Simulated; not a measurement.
## BP (honeycomb monolayer): band edges against the vacuum level

How far do hybrids and GW move each band edge of BP (honeycomb monolayer) on an absolute scale?

Method: density functionals and G0W0, plane waves, PAW, Coulomb interaction cut off across the vacuum.

### 1. The structure

The cell holds 2 atoms: 1 B and 1 P. Cell: a = 3.213 Å, b = 3.213 Å, c = 23.200 Å, α = 90.0°, β = 90.0°, γ = 120.0°. Vacuum lies along c.

The structure was relaxed with PBE. The runs that relaxed it are not among those shown. The Coulomb interaction is cut off across the vacuum.

### 2. PBE, 9×9×1 mesh

The cheap functional maps the bands first; the places of the edges decide which points the dearer methods must see.

This step: DFT, PBE, plane waves, PAW; PAW set soft_1.

Input file input.yaml:

```yaml
crystal:
  lattice:
    - [3.2134492997, 0.0, 0.0]
    - [-1.6067246498, 2.7829287273, 0.0]
    - [0.0, 0.0, 23.2]
  atoms:
    - { symbol: B, position: [0.3333333333, 0.6666666667, 0.4999992744] }
    - { symbol: P, position: [0.6666666667, 0.3333333333, 0.5000007256] }
  periodic: [true, true, false]
kpoints:
  mp_grid: { grid: [9, 9, 1] }
  band_path:
    path:
      - [0, 0, 0]
      - [0.5, 0, 0]
      - [0.3333333333333, 0.3333333333333, 0]
      - [0, 0, 0]
    npoints: 10
hamiltonian:
  xc: pbe
  pseudopotentials: { kind: paw, paw: { folder: soft_1 } }
scf:
  occupations: { method: fermi_dirac, width: 0.02 }
  n_extra_bands: 4
output:
  eigenvalues: true
  write_density: true
  write_potential: true
  elf: true
  volumetric_format: npy
```

Launch:

```bash
$ dft run input.yaml --threads 4 --pin off --max-ram 17510MiB --backend cpu --events-out ev --progress --plain --runs-dir out
```

Numbers of over 12 decimals in the logs are rounded to 6 here.

Log:

```text
Warning: the atoms were moved onto the symmetric positions of the space group found under crystal.symmetry.tolerance 1.0e-5 (fractional; no operation is sought that the atoms, as they stand in a round, miss by more than twice it, and no atom is moved by as much as it), and the run uses the moved positions. Before a round's move an operation carried an atom to 3.37e-5 Å from where it should land, the largest such dist [...]
scf.n_extra_bands = 4 over 4 filled bands (N_el = 8.0): the run solves 8 bands
Engine: dft, aarch64-unknown-linux-gnu
Pseudopotentials: kind: paw
Pseudopotential: B, paw, valence charge 3, recommended cutoff 420 eV (normal), soft_1/B.paw
Pseudopotential: P, paw, valence charge 5, recommended cutoff 420 eV (normal), soft_1/P.paw
Functional definition: PBE
  parameter kappa = 0.804
  parameter beta = 0.066725
  exchange = pbe_x(kappa = kappa, mu = beta*pi^2/3)
  correlation = pbe_c(beta = beta)
Crystal: 2 atoms, lattice volume = 207.473 Å³
Basis set: ecut = 420 eV, 4085 PW (Γ)
Bands: 8, of which v1, the nominal top of the filled ones, is band 4 counted from 1 (3 counted from 0)
Symmetry: 12 space group operations
Space group: P-6m2 (ITA 187), of the structure as read, at distance tolerance 5.9e-5 Å
k-points: 12 of 81 (time reversal used)
Non-local potential: B, projectors of the file, l = 0: 2, l = 1: 2, l = 2: 1
Non-local potential: P, projectors of the file, l = 0: 2, l = 1: 2, l = 2: 1
PAW form: soft (Blöchl's): semilocal exchange-correlation on the pseudo side does not see the compensation charge
PAW one-centre angular grid: B, 110 points (default); XC on 64 Gauss nodes
PAW one-centre angular grid: P, 110 points (default); XC on 64 Gauss nodes
Initial density: superposition of atomic densities (neutral atoms: chi_scale 0, normalization atom)
Initial wavefunctions: pseudopotential atomic-orbital guess
Functional: x = pbe(κ = 0.804, μ = 0.219515), c = pbe(β = 0.066725)
SCF iter   1: F=—  HF=-912.491655 eV  |F-HF|=—  |Δ(HF+E_count)|=         —  Δρ=3.09e-2  dr2=2.40e0  ethr=3.10e-3  ⟨swp⟩=12.2  Hψ=1345  notcnv=0
preconditioner: auto → LDOS  [metal: Δε(μ)=0.038 eV  Ē_g=11.972 eV  σ=0.020 eV  W_gap=0.45  n_scr=10 (ndim 8)  ℏωp=7.3 eV  f_vac=0.766  D(μ)=0.99/eV (n_scr^D=6)  β→1.0]
SCF iter   2: F=—  HF=-911.646114 eV  |F-HF|=—  |Δ(HF+E_count)|=   8.46e-1  Δρ=9.63e-3  dr2=1.32e-1  ethr=3.10e-3  ⟨swp⟩=4.8  Hψ=392  notcnv=0
preconditioner: auto → none  [insulator: Δε(μ)=1.117 eV  Ē_g=11.187 eV  σ=0.020 eV  W_gap=1.00  n_scr=10 (ndim 8)  ℏωp=7.3 eV  f_vac=0.781  D(μ)=0.00/eV (n_scr^D=0)  ε∞_Penn≈1.4  β→0.5]
SCF iter   3: F=—  HF=-911.677448 eV  |F-HF|=—  |Δ(HF+E_count)|=   3.13e-2  Δρ=1.95e-3  dr2=4.44e-3  ethr=1.65e-3  ⟨swp⟩=3.7  Hψ=283  notcnv=0
SCF iter   4: F=—  HF=-911.684747 eV  |F-HF|=—  |Δ(HF+E_count)|=   7.30e-3  Δρ=7.71e-4  dr2=1.62e-3  ethr=5.55e-5  ⟨swp⟩=4.4  Hψ=288  notcnv=0
SCF iter   5: F=—  HF=-911.684583 eV  |F-HF|=—  |Δ(HF+E_count)|=   1.64e-4  Δρ=7.67e-5  dr2=5.92e-6  ethr=2.02e-5  ⟨swp⟩=3.6  Hψ=208  notcnv=0
SCF iter   6: F=—  HF=-911.684583 eV  |F-HF|=—  |Δ(HF+E_count)|=   3.44e-7  Δρ=1.68e-5  dr2=6.39e-7  ethr=7.39e-8  ⟨swp⟩=3.1  Hψ=222  notcnv=0
SCF iter   7: F=-911.684583 eV  HF=-911.684583 eV  |F-HF|=5.29e-8  |Δ(HF+E_count)|=   2.25e-8  Δρ=1.15e-6  dr2=2.13e-9  ethr=1.25e-9  ⟨swp⟩=7.9  Hψ=622  notcnv=0
SCF 1 converged in 7 iterations: F = -911.684583 eV  dr2 = 2.13e-9
[...]
NSCF: frozen V_eff on 31 k-points
WARN: The output density's exchange-correlation potential varies sharply where the density is thin. Do not read a vacuum level from v_tot or v_xc, or from such a field of the output density. On a cell that repeats whose density bears no net charge and no dipole along the vacuum's axis use v_es (v_loc + v_h of the components); under efield.dipole_correction with no amplitude use v_es + v_field, which holds any externa [...]
SCF converged after 7 iterations
Free energy (F): -911.684583 eV
Harris-Foulkes:  -911.684583 eV  (|F-HF|=5.29e-8)
Internal energy: -911.684583 eV  (E = F + TS)
E sigma→0 (E₀):  -911.684583 eV
Fermi energy:    -4.674112 eV
--- Per-component energies (eV) ---
  E_band       = -89.097755
  E_kinetic    = 117.413969
  E_local      = -3424.638854  (includes V_loc(G=0)·N_el)
  E_nonlocal   = 40.685917
  E_hartree    = 1643.094911
  E_xc         = -104.960644
  E_vxc        = -98.457742  (∫ρ·V_xc dr)
  E_paw        = -636.391203  (= ΣΔE_a)
  E_vpaw       = -10.290676  (= ΣTr[D̂ρ^β])
  E_aug_tail   = 0.000005  (compensation charges beyond the density's cutoff)
  E_ewald      = 1453.111316
  E_smearing   = -0.000000  (= −TS)
  E_closure    = 0.000000  (closes the sum)
  Σ components = -911.684583   (vs F -911.684583, Δ=0.00e0)
--- Band table (eV; the first three rows and the last of 12) ---
  k-point 0: bands = ["-18.8010", "-9.2591", "-6.7840", "-6.7840", "-1.3598 (-1.3599°)", "-0.4727", "-0.4727", "-0.2348"]
  k-point 1: bands = ["-18.6140", "-9.0559", "-7.6882", "-7.1273", "-1.1649 (-1.1650°)", "-0.7628 (-0.7629°)", "-0.0004", "0.2684"]
  k-point 2: bands = ["-18.0629", "-9.5798", "-8.4559", "-7.8080", "-1.4467", "-0.3967 (-0.3968°)", "0.5003", "0.7461"]
  k-point 11: bands = ["-15.3784", "-13.0327", "-11.3832", "-5.1204", "-4.2278", "1.2595", "2.1497", "3.3227"]
  ° read free of the cell's end (the report's vacuum.weakly_bound_levels)
```

It took 2.5 s on 4 threads of Arm Neoverse V1, shared host; peak memory 0.4 GiB.

The column dr2 measures how far the density is from self-consistency, as an energy; F and HF (Harris–Foulkes) agree once it is small.

Numbers from this step:

```
filled bands                    : 4
gap                             : 0.8926 eV
valence top at                  : K
conduction bottom at            : K
least direct gap                : 0.8926 eV
cell height                     : 23.2 Å
thickness between outer atoms   : 0 Å
ionisation potential (top face) : 5.120 eV
electron affinity (top face)    : 4.228 eV
```

The gap is direct, at (0.333, 0.333, 0.000).

Table of planar mean of the electrostatic potential energy by height above the sheet's middle:

height above the sheet's middle (Å), planar mean of the electrostatic potential energy (eV) and a bar from the least value:
```
     -3.5        0.0 ##############################
     -3.0        0.0 ##############################
     -2.5        0.0 ##############################
     -2.0       -0.2 ##############################
     -1.5       -0.8 #############################
     -1.0       -3.6 #########################
     -0.5      -14.3 ###########
      0.0      -22.5 
      0.5      -14.3 ###########
      1.0       -3.6 #########################
      1.5       -0.8 #############################
      2.0       -0.2 ##############################
      2.5        0.0 ##############################
      3.0        0.0 ##############################
      3.5        0.0 ##############################
```

### 3. HSE06, 6×6×1 mesh

HSE06 mixes in a quarter of exact exchange at short range. Exchange couples all pairs of k points, which makes a full band path dear, so levels are read on the mesh and at chosen points.

This step: DFT, HSE06, plane waves, PAW; PAW set soft_1.

Input file input.yaml:

```yaml
crystal:
  lattice:
    - [3.2134492997, 0.0, 0.0]
    - [-1.6067246498, 2.7829287273, 0.0]
    - [0.0, 0.0, 23.2]
  atoms:
    - { symbol: B, position: [0.3333333333, 0.6666666667, 0.4999992744] }
    - { symbol: P, position: [0.6666666667, 0.3333333333, 0.5000007256] }
  periodic: [true, true, false]
kpoints:
  mp_grid: { grid: [6, 6, 1] }
  band_path:
    path: [[0.0, 0.0, 0.0], [0.5, 0.0, 0.0], [0.3333333333, 0.3333333333, 0.0]]
    npoints: 1
hamiltonian:
  xc: hse06
  pseudopotentials: { kind: paw, paw: { folder: soft_1 } }
scf:
  occupations: { method: fixed }
  n_extra_bands: 4
  convergence: { dr2_threshold: 1.0e-10 }
output:
  eigenvalues: true
```

Log:

```text
[...]
davidson cushion auto → on  (no smearing: the cushion is to keep the highest requested band from converging to the state above it; pin scf.eigensolver.cushion to override)
Crystal: 2 atoms, lattice volume = 207.473 Å³
Basis set: ecut = 420 eV, 4085 PW (Γ)
Bands: 8, of which v1, the nominal top of the filled ones, is band 4 counted from 1 (3 counted from 0)
Symmetry: 12 space group operations
[...]
k-points: 7 of 36 (time reversal used)
[...]
iter 1 solved again at ethr=2.86e-2 eV; its pass at ethr=1.00e-1 eV (dr2=2.29e0 eV) is discarded
[...]
SCF iter   5: F=-911.669445 eV  HF=-911.669485 eV  |F-HF|=4.02e-5  |Δ(HF+E_count)|=   2.31e-4  Δρ=1.75e-4  dr2=7.57e-5  ethr=1.08e-5  ⟨swp⟩=4.9  Hψ=212  notcnv=1  defer=7
SCF 1 stopped early in 5 iterations: F = -911.669445 eV  dr2 = 7.57e-5
[...]
SCF iter   7: F=-912.233345 eV  HF=-912.233345 eV  |F-HF|=3.24e-11  |Δ(HF+E_count)|=  5.16e-10  Δρ=1.73e-7  dr2=7.11e-11  ethr=1.00e-12  ⟨swp⟩=5.1  Hψ=212  notcnv=0
SCF 3 converged in 7 iterations: F = -912.233345 eV  dr2 = 7.11e-11
hybrid outer 2: dexx = +2.176e-7 eV, tail = 4.72e-10 eV, Δε = 1.35e-3 eV (about 1.85e-5 eV left of the loop's levels)
NSCF: frozen V_eff on 3 k-points
hybrid SCF converged: 2 outer / 13 inner (+5 warm-up), last move |dexx| = 2.18e-7 eV, tail = 4.72e-10 eV
Stability not checked: this state was not tested for a lower state beside it, because the functional holds exact exchange (a hybrid, or Hartree-Fock), whose exchange loop this test does not read (fock_operator; see scf.lower_state_search)
Free energy (F): -912.233345 eV
Frozen-core exchange: fock
[...]
Internal energy: -912.233345 eV  (E = F + TS)
E sigma→0 (E₀):  -912.233345 eV
Fermi energy:    -5.437150 eV
[...]
--- Band table (eV; the first three rows and the last of 7) ---
[...]
the weakly bound empty levels are not read free of the cell's end (exact_exchange)
```

Run time: 15 s. Hardware: 4 threads; peak memory 0.83 GiB.

This step gave:

```
gap                             : 1.359 eV
valence top at                  : K
conduction bottom at            : K
least direct gap                : 1.359 eV
cell height                     : 23.2 Å
thickness between outer atoms   : 0 Å
ionisation potential (top face) : 5.437 eV
electron affinity (top face)    : 4.078 eV
exact-exchange fraction         : 0.25
```

The gap stands +0.47 eV against PBE.

### 4. PBE0, 6×6×1 mesh

PBE0 keeps its quarter of exact exchange at all distances, which suits crystals with ε∞ near 4 best.

This step: DFT, PBE0, plane waves, PAW; PAW set soft_1.

input.yaml: that of step 3 with these lines changed.

```diff
@@ -15,3 +15,3 @@
 hamiltonian:
-  xc: hse06
+  xc: pbe0
   pseudopotentials: { kind: paw, paw: { folder: soft_1 } }
@@ -20,3 +20,2 @@
   n_extra_bands: 4
-  convergence: { dr2_threshold: 1.0e-10 }
 output:
```

Log:

```text
[...]
Crystal: 2 atoms, lattice volume = 207.473 Å³
Basis set: ecut = 420 eV, 4085 PW (Γ)
Bands: 8, of which v1, the nominal top of the filled ones, is band 4 counted from 1 (3 counted from 0)
Symmetry: 12 space group operations
[...]
k-points: 7 of 36 (time reversal used)
[...]
SCF 3 converged in 2 iterations: F = -912.456620 eV  dr2 = 8.55e-8
[...]
Free energy (F): -912.456620 eV
Frozen-core exchange: fock
[...]
Internal energy: -912.456620 eV  (E = F + TS)
E sigma→0 (E₀):  -912.456620 eV
Fermi energy:    -5.747047 eV
[...]
--- Band table (eV; the first three rows and the last of 7) ---
[...]
the weakly bound empty levels are not read free of the cell's end (exact_exchange)
```

Run time: 14 s. Hardware: 4 threads; peak memory 0.82 GiB.

This step gave:

```yaml
gap: 1.969 eV
valence_top_at: K
conduction_bottom_at: K
least_direct_gap: 1.969 eV
ionisation_potential_top_face: 5.747 eV
electron_affinity_top_face: 3.778 eV
```

The gap stands +1.08 eV against PBE.

### 5. G0W0@PBE, 70 bands, 6×6×1 mesh

G0W0 replaces the xc potential by the self-energy, built once from these orbitals. Only a window of levels is corrected, while the sums run over the empty bands that the input names. This step takes PAW set soft_1 files.

This step: G0W0 on PBE, plane waves, PAW; PAW set soft_1.

Input file input.yaml:

```yaml
crystal:
  lattice:
    - [3.2134492997, 0.0, 0.0]
    - [-1.6067246498, 2.7829287273, 0.0]
    - [0.0, 0.0, 23.2]
  atoms:
    - { symbol: B, position: [0.3333333333, 0.6666666667, 0.4999992744] }
    - { symbol: P, position: [0.6666666667, 0.3333333333, 0.5000007256] }
  periodic: [true, true, false]
kpoints:
  mp_grid: { grid: [6, 6, 1] }
hamiltonian:
  xc: pbe
  pseudopotentials: { kind: paw, paw: { folder: soft_1 } }
scf:
  occupations: { method: fixed }
gw:
  n_empty_bands: 66
  ecut_chi: 27.0
  qp_bands: [v2, c2]
  qp_kpoints: band_edges
  screening: { model: contour_deformation }
```

Log:

```text
[...]
Crystal: 2 atoms, lattice volume = 207.473 Å³
Basis set: ecut = 420 eV, 4085 PW (Γ)
Bands: 8, of which v1, the nominal top of the filled ones, is band 4 counted from 1 (3 counted from 0)
Symmetry: 12 space group operations
[...]
k-points: 7 of 36 (time reversal used)
[...]
5     6     -0.2472    -7.4911    -4.7145   -12.9936  0.5867     0.6536     0.5407  root ?
     6     3    -11.3846   -17.5540     4.3526   -13.2274  0.5073   -11.3587   -11.3585  root ?
     6     4     -5.1139   -13.7041     1.1289   -12.7303  0.6275    -4.9616    -4.9588  root
     6     5     -4.2337    -7.4721    -2.9052   -11.0068  0.6279    -3.5123    -3.6041  root
     6     6      1.2593    -3.4068    -3.9278    -7.7591  0.7044     1.7105     1.6839  root
[key lines of the parts left out:]
SCF converged after 7 iterations
Free energy (F): -911.674686 eV
Fermi energy:    -5.113918 eV
```

It took 5.5 s on 4 threads; peak memory 0.51 GiB.

This step gave:

```yaml
bands_summed: 70
plane_waves_in_the_screening_matrix: 85
g0w0_gap_on_the_mesh: 1.355 eV
k_of_the_valence_top: 0.3333, 0.3333, 0
k_of_the_conduction_bottom: 0.3333, 0.3333, 0
starting_gap_on_the_mesh: 0.8803 eV
least_direct_g0w0_gap_on_the_computed_points: 1.355 eV
```

The gap on the mesh goes from 0.88 eV to 1.35 eV, a correction of +0.47 eV. Between the two edge states, bare exchange in place of the xc potential would open the gap by 4.51 eV, and correlation takes back 4.03 eV.

[end of part 1 of 2]

[Paths, hosts, dates, memory and timing lines, banners, echoed tables and standing remarks are left out of the program output.]

[Logs are printed without paths, hosts, clocks, repeated set-up lines and the standing remarks that a program may print on its own settings, such as how far it seeks lower states.]

[Runs of the session that timed out or met a known fault of the program may be left out.]

[Cells called generated may have been cut or substituted from an entry of the Crystallography Open Database or the Materials Project.]

[Hosts, paths, dates, database ids (printed as entryN), source tags and the programs' standing remarks are cut or masked in the printed files.]
